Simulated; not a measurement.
# Simulated STM of Ag(311), part 3 of 4

Aim: Tersoff-Hamann images and vacuum spectra of Ag(311).

Plane-wave DFT, PBE, built-in PAW (the session's first sound run).

So far, work function, upper face (eV): step 2 (relaxing the slab) 4.14; step 3 (images and spectra) 4.15.

**4. Another functional: hamiltonian.xc = "r2scan"**

This step: plane-wave DFT, r2SCAN, built-in PAW; Tersoff-Hamann images, but for the change named below.

The geometry is kept and the functional is r2SCAN; other changes against the main runs: but for the change named below files and cutoff 420 → 500.

input.yaml reads:

```yaml
crystal:
  lattice:
    - [2.89206674, 0.0, 0.0]
    - [-1.44603337, 4.79595011, 0.0]
    - [0.0, 0.0, 25.6322697953]
  atoms:
    - { symbol: Ag, position: [0.81818182, 0.63636364, 0.3316132386] }
    - { symbol: Ag, position: [0.09090909, 0.18181818, 0.3797237419] }
    - { symbol: Ag, position: [0.3625257645, 0.725170967, 0.4285293806] }
    - { symbol: Ag, position: [0.6328522645, 0.2638899108, 0.4795536996] }
    - { symbol: Ag, position: [0.9024011281, 0.8012864013, 0.5276517118] }
    - { symbol: Ag, position: [0.1724749938, 0.3396534082, 0.5779316572] }
    - { symbol: Ag, position: [0.4454091961, 0.885183431, 0.628743313] }
    - { symbol: Ag, position: [0.7165818651, 0.428106918, 0.6736049596] }
kpoints:
  mp_grid: { grid: [22, 12, 1] }
hamiltonian:
  xc: r2scan
scf:
  occupations: { method: fermi_dirac, width: 0.05 }
  convergence: { dr2_threshold: 1.0e-09 }
  n_extra_bands: 18
efield:
  axis: 3
  dipole_correction: true
  ramp_position: 0.97
  ramp_width: 0.06
output:
  band_densities: [{ e_range: [-0.7, 0] }, { e_range: [0, 0.7] }]
  write_potential: true
  write_density: true
  volumetric_format: npy
```

Command:

```bash
dft run input.yaml --threads 4 --pin off --max-ram 12288MiB --backend cpu --events-out ev --progress --plain --runs-dir out
```

Numbers of over 12 decimals in the logs are rounded to 6 here.

The log of the run:

```text
[...]
Crystal: 8 atoms, lattice volume = 355.525 Å³
Basis set: ecut = 500 eV, 9029 PW (Γ), exchange–correlation on 96×160×768 points (64 copies of the dense FFT grid, shifted against one another)
Bands: 94, of which v1, the nominal top of the filled ones, is band 76 counted from 1 (75 counted from 0)
Symmetry: 1 space group operations
[...]
k-points: 134 of 264 (time reversal used)
[...]
SCF iter   1: F=—  HF=-60829.714706 eV  |F-HF|=—  |Δ(HF+E_count)|=         —  Δρ=6.95e-3  dr2=1.67e-1  dr2_τ=5.38e-3  ethr=1.77e-3  p=-0.001 e·Å  D=-7.43e-4 V/Å  ΔV_dip=0.02 eV  dr2_dipole=3.88e-6  V_vac-E_F(+/−)=4.18/4.16 eV  ⟨swp⟩=6.7  Hψ=51174  notcnv=0  defer=639
[...]
SCF iter  12: F=-60829.691531 eV  HF=-60829.691531 eV  |F-HF|=6.84e-10  |Δ(HF+E_count)|=  2.47e-10  Δρ=1.86e-7  dr2=8.36e-10  dr2_τ=5.77e-12  ethr=1.00e-12  p=-0.001 e·Å  D=-6.96e-4 V/Å  ΔV_dip=0.02 eV  dr2_dipole=6.71e-12  V_vac-E_F(+/−)=4.09/4.07 eV  ⟨swp⟩=4.4  Hψ=37216  notcnv=0
SCF 1 converged in 12 iterations: F = -60829.691531 eV  dr2 = 8.36e-10
[...]
SCF converged after 12 iterations
an eigenvalue changed by more than its tolerance at an iteration that met the thresholds in force, so the SCF went on 2 times, its first undamped step at iteration 11: the last check found none over its tolerance
Free energy (F): -60829.691531 eV
[...]
Internal energy: -60829.675045 eV  (E = F + TS)
E sigma→0 (E₀):  -60829.683288 eV
Entropy (-TS):   -0.016486 eV (-2.061 meV/atom)
Fermi energy:    4.154122 eV
Dipole field:    D = -0.000699 V/Å  (p = -0.001373 e·Å, saw-weighted, corrected)
Work function:   Φ+ = 4.0927 eV   Φ− = 4.0748 eV
[...]
--- Band table (eV; the first three rows and the last of 134) ---
  k-point 0: bands = [... 72 lower, 0.8303, 0.8716, 0.9080, 2.6160, 4.4545, 4.6606, 5.9620, 6.5111, ... 14 higher]
  k-point 1: bands = [... 72 lower, 0.8436, 0.8787, 0.9099, 2.6373, 4.1021, 4.5904, 5.4659, 6.5184, ... 14 higher]
  k-point 2: bands = [... 72 lower, 0.8813, 0.8935, 0.9217, 2.7017, 3.2485, 4.4896, 4.7198, 6.1042, ... 14 higher]
  k-point 133: bands = [... 72 lower, 3.9387, 4.0894, 4.4475, 5.0158, 5.9694, 6.5243, 7.1476, 7.4126, ... 14 higher]
--- Band densities, each state counted as filled ---
  window                                       electrons  max residual (eV)  cut levels
  e_range: [-0.7, 0]                            1.378788             6.2e-7           0
  e_range: [0, 0.7]                             1.712121             3.3e-5           0
```

Wall time 3.8 min (4 threads of Intel Xeon Platinum 8488C (Sapphire Rapids), shared host); peak memory 5.8 GiB.

Numbers from this step:

```
energy at zero smearing   : -60829.6833 eV
work function, upper face : 4.093 eV
dipole along the normal   : -0.001373 e·Å
decay constant at -0.7 V  : 1.194 Å⁻¹
decay constant at +0.7 V  : 1.007 Å⁻¹
```

Tip height over the top atom over a1 and a2. Constant current at the density 9.423e-05 e/Å^3, sample bias -0.7 V.

Ten even steps from '_' (2.77 Å) to '@' (3.16 Å):
```
________________________________________________
________________________________________________
..............________________..................
::::::::::::::::::::::::::::::::::::::::::::::::
------------------------------------------------
++++++++++++++++====++++++++++++++++++++++++++++
************************************************
################################%%%%%%%%%%%%%%%%
%%%%%%%%%%%%%%%%%%%%%%%%%%%%%%%%@@@@@@@@@@@@%%%%
@@@@@@@@@@@@@@@@@@@@@@@@@@@@@@@@@@@@@@@@@@@@@@@@
@@@@@@@@@@@@@@@@@@@@@@@@@@@@@@@@@@@@@@@@@@@@@@@@
@@@@@@@@@@@@@@@@@@@@@@@@@@@@@@@@@@@@@@@@@@@@@@@@
@@%%%%%%%%%%%%%%@@@@@@@@@@@@@@@@@@@@@@@@@@@@@@@@
%%%%%%%%%%%%%%%%%%%%%%%%%%%%%%%%%%%%%%%%%%%%%%%%
################################################
++++++++++++++********************************++
==========================++++++================
::::::::::::--------------------------------::::
........................::::....................
________________________________________________
```
Columns: a1 from 0 to 0.958; rows upwards: a2 from 0 to 0.95.

Tip height over the top atom over a1 and a2. Constant current at the density 3.010e-04 e/Å^3, sample bias +0.7 V.

Ten even steps from '_' (2.73 Å) to '@' (3.18 Å):
```
________________________________________________
________________________________________________
................................................
------------------------------------------------
================================================
**************++++++++**************************
################################################
%%%%%%%%%%%%%%%%%%%%%%%%%%%%%%%%%%%%%%%%%%%%%%%%
@@@@@@@@@@@@%%%%@@@@@@@@@@@@@@@@@@@@@@@@@@@@@@@@
@@@@@@@@@@@@@@@@@@@@@@@@@@@@@@@@@@@@@@@@@@@@@@@@
@@@@@@@@@@@@@@@@@@@@@@@@@@@@@@@@@@@@@@@@@@@@@@@@
@@@@@@@@@@@@@@@@@@@@@@@@@@@@@@@@@@@@@@@@@@@@@@@@
%%%%%%%%%%%%%%%%%%%%%%%%@@@@@@@@@@@@@@@@@@@@%%%%
####################%%%%%%%%%%%%%%%%%%%%%%%%%%##
************************##############**********
++++++++++++++++++++++++++++++++++++++++++++++++
----------------------==============------------
::::::::::::::::::::::::::::::::::::::::::::::::
________________....................____________
________________________________________________
```
Columns: a1 from 0 to 0.958; rows upwards: a2 from 0 to 0.95.

The work function comes to 4.09 eV, -0.06 eV from the first level.

**5. Another functional: hamiltonian.xc = "lda"**

This step: plane-wave DFT, LDA, built-in PAW; Tersoff-Hamann images, but for the change named below.

The geometry is kept and the functional is LDA; other changes against the main runs: but for the change named below files.

input.yaml: that of step 4 with these lines changed.

```diff
@@ -17,3 +17,3 @@
 hamiltonian:
-  xc: r2scan
+  xc: lda
 scf:
```

The log of the run:

```text
[...]
Crystal: 8 atoms, lattice volume = 355.525 Å³
Basis set: ecut = 420 eV, 6941 PW (Γ)
Bands: 94, of which v1, the nominal top of the filled ones, is band 76 counted from 1 (75 counted from 0)
Symmetry: 1 space group operations
[...]
k-points: 134 of 264 (time reversal used)
[...]
SCF iter   1: F=—  HF=-59662.503531 eV  |F-HF|=—  |Δ(HF+E_count)|=         —  Δρ=8.31e-3  dr2=2.22e-1  ethr=1.77e-3  p=-0.001 e·Å  D=-7.42e-4 V/Å  ΔV_dip=0.02 eV  dr2_dipole=1.68e-6  V_vac-E_F(+/−)=4.51/4.49 eV  ⟨swp⟩=6.9  Hψ=51570  notcnv=0  defer=724
[...]
SCF iter   9: F=-59662.444610 eV  HF=-59662.444610 eV  |F-HF|=2.11e-10  |Δ(HF+E_count)|=  7.71e-10  Δρ=4.22e-7  dr2=6.00e-10  ethr=1.00e-12  p=-0.001 e·Å  D=-7.14e-4 V/Å  ΔV_dip=0.02 eV  dr2_dipole=7.01e-13  V_vac-E_F(+/−)=4.57/4.56 eV  ⟨swp⟩=14.5  Hψ=51990  notcnv=0
SCF 1 converged in 9 iterations: F = -59662.444610 eV  dr2 = 6.00e-10
[...]
SCF converged after 9 iterations
Free energy (F): -59662.444610 eV
[...]
Internal energy: -59662.427513 eV  (E = F + TS)
E sigma→0 (E₀):  -59662.436061 eV
Entropy (-TS):   -0.017097 eV (-2.137 meV/atom)
Fermi energy:    3.687450 eV
Dipole field:    D = -0.000714 V/Å  (p = -0.001402 e·Å, saw-weighted, corrected)
Work function:   Φ+ = 4.5739 eV   Φ− = 4.5556 eV
[...]
--- Band table (eV; the first three rows and the last of 134) ---
  k-point 0: bands = [... 72 lower, 0.7948, 0.8133, 0.8540, 2.2488, 3.9452, 4.1511, 5.4025, 6.0317, ... 14 higher]
  k-point 1: bands = [... 72 lower, 0.7839, 0.8263, 0.8611, 2.2651, 3.5830, 4.1196, 4.9331, 6.0359, ... 14 higher]
  k-point 2: bands = [... 72 lower, 0.7908, 0.8631, 0.8748, 2.3134, 2.7876, 4.0068, 4.2438, 5.5801, ... 14 higher]
  k-point 133: bands = [... 72 lower, 3.4557, 3.6402, 3.9602, 4.5131, 5.4263, 5.8773, 6.5611, 6.7747, ... 14 higher]
--- Band densities, each state counted as filled ---
  window                                       electrons  max residual (eV)  cut levels
  e_range: [-0.7, 0]                            1.500000             4.9e-6           0
  e_range: [0, 0.7]                             1.833333             4.8e-4           0
```

The job ended after 98 s (4 threads; peak memory 4.2 GiB; 6.5 min of CPU time).

This step gave:

```
energy at zero smearing   : -59662.4361 eV
work function, upper face : 4.574 eV
dipole along the normal   : -0.001402 e·Å
decay constant at -0.7 V  : 1.232 Å⁻¹
decay constant at +0.7 V  : 1.062 Å⁻¹
```

Tip height over the top atom over a1 and a2. Constant current at the density 9.082e-05 e/Å^3, sample bias -0.7 V.

Ten even steps from '0' (2.74 Å) to '9' (3.17 Å):
```
00000000000000000000
00000000000000000000
11111111111111111111
33332222222233333333
44444444444444455555
66666655666666666666
77777777777777788887
88888888888888999988
99998889999999999999
99999999999999999999
99999999999999999999
88888888899999999988
77777777888888888877
66666666667777776666
44444555555555555554
33333333333333333333
11111112222222211111
00000000000000000000
```
Columns: a1 from 0 to 0.95; rows upwards: a2 from 0 to 0.944.

Tip height over the top atom over a1 and a2. Constant current at the density 2.728e-04 e/Å^3, sample bias +0.7 V.

Values in Å, 12 rows by 16 columns, each cell a mean:
```
2.71 2.71 2.71 2.71 2.71 2.71 2.72 2.72 2.72 2.71 2.71 2.71 2.71 2.71 2.71 2.71
2.79 2.79 2.79 2.79 2.78 2.78 2.78 2.78 2.78 2.78 2.79 2.79 2.79 2.79 2.79 2.79
2.93 2.92 2.92 2.92 2.91 2.91 2.91 2.91 2.91 2.92 2.92 2.92 2.93 2.93 2.93 2.93
3.03 3.03 3.02 3.02 3.01 3.01 3.01 3.01 3.02 3.02 3.03 3.03 3.03 3.04 3.04 3.03
3.12 3.12 3.11 3.11 3.11 3.11 3.11 3.11 3.12 3.12 3.13 3.13 3.13 3.13 3.13 3.13
3.16 3.16 3.15 3.15 3.15 3.15 3.15 3.16 3.16 3.17 3.17 3.18 3.18 3.18 3.17 3.17
3.16 3.16 3.15 3.15 3.15 3.16 3.16 3.17 3.17 3.18 3.18 3.18 3.18 3.18 3.18 3.17
3.13 3.12 3.12 3.12 3.12 3.12 3.13 3.14 3.14 3.15 3.15 3.15 3.15 3.14 3.14 3.13
3.03 3.03 3.03 3.03 3.03 3.04 3.05 3.05 3.06 3.06 3.06 3.06 3.06 3.05 3.05 3.04
2.93 2.93 2.93 2.93 2.94 2.94 2.95 2.95 2.96 2.96 2.96 2.96 2.95 2.95 2.94 2.93
2.79 2.79 2.79 2.80 2.80 2.81 2.81 2.81 2.82 2.82 2.82 2.81 2.81 2.80 2.80 2.79
2.71 2.71 2.71 2.72 2.72 2.72 2.73 2.73 2.73 2.73 2.73 2.73 2.72 2.72 2.72 2.71
```
Columns: a1 from 0 to 0.95; rows upwards: a2 from 0 to 0.944.

The work function comes to 4.57 eV, +0.42 eV from the first level.

**6. Another functional: hamiltonian.xc = "hse06"**

This step: plane-wave DFT, HSE06, built-in PAW; Tersoff-Hamann images, but for the change named below.

The geometry is kept and the functional is HSE06; other changes against the main runs: but for the change named below files and k-mesh 22×12×1 → 10×6×1.

input.yaml: that of step 5 with these lines changed.

```diff
@@ -15,5 +15,5 @@
 kpoints:
-  mp_grid: { grid: [22, 12, 1] }
+  mp_grid: { grid: [10, 6, 1] }
 hamiltonian:
-  xc: lda
+  xc: hse06
 scf:
```

The log of the run:

```text
[...]
Crystal: 8 atoms, lattice volume = 355.525 Å³
Basis set: ecut = 420 eV, 6941 PW (Γ)
Bands: 94, of which v1, the nominal top of the filled ones, is band 76 counted from 1 (75 counted from 0)
Symmetry: 1 space group operations
[...]
k-points: 32 of 60 (time reversal used)
[...]
k-point 31: bands = [... 72 lower, 3.8824, 4.0504, 4.4460, 5.0859, 6.1362, 6.7596, 7.4523, 7.6789, ... 14 higher]
--- Band densities, each state counted as filled ---
  window                                       electrons  max residual (eV)  cut levels
  e_range: [-0.7, 0]                            1.400000             1.5e-4           0
  e_range: [0, 0.7]                             1.666667             1.6e-4           0
[key lines of the parts left out:]
Free energy (F): -60748.885492 eV
Fermi energy:    4.201731 eV
Dipole field:    D = -0.000906 V/Å  (p = -0.001781 e·Å, saw-weighted, corrected)
Work function:   Φ+ = 3.9480 eV   Φ− = 3.9248 eV
```

The job ended after 8 min (4 threads; peak memory 11 GiB; 31 min of CPU time).

The work function comes to 3.95 eV, -0.21 eV from the first level.

(Continued in part 4 of 4.)

[Logs are printed without paths, hosts, clocks, repeated set-up lines and the standing remarks that a program may print on its own settings, such as how far it seeks lower states.]

[Hosts, paths, dates, database ids (printed as entryN), source tags and the programs' standing remarks are cut or masked in the printed files.]
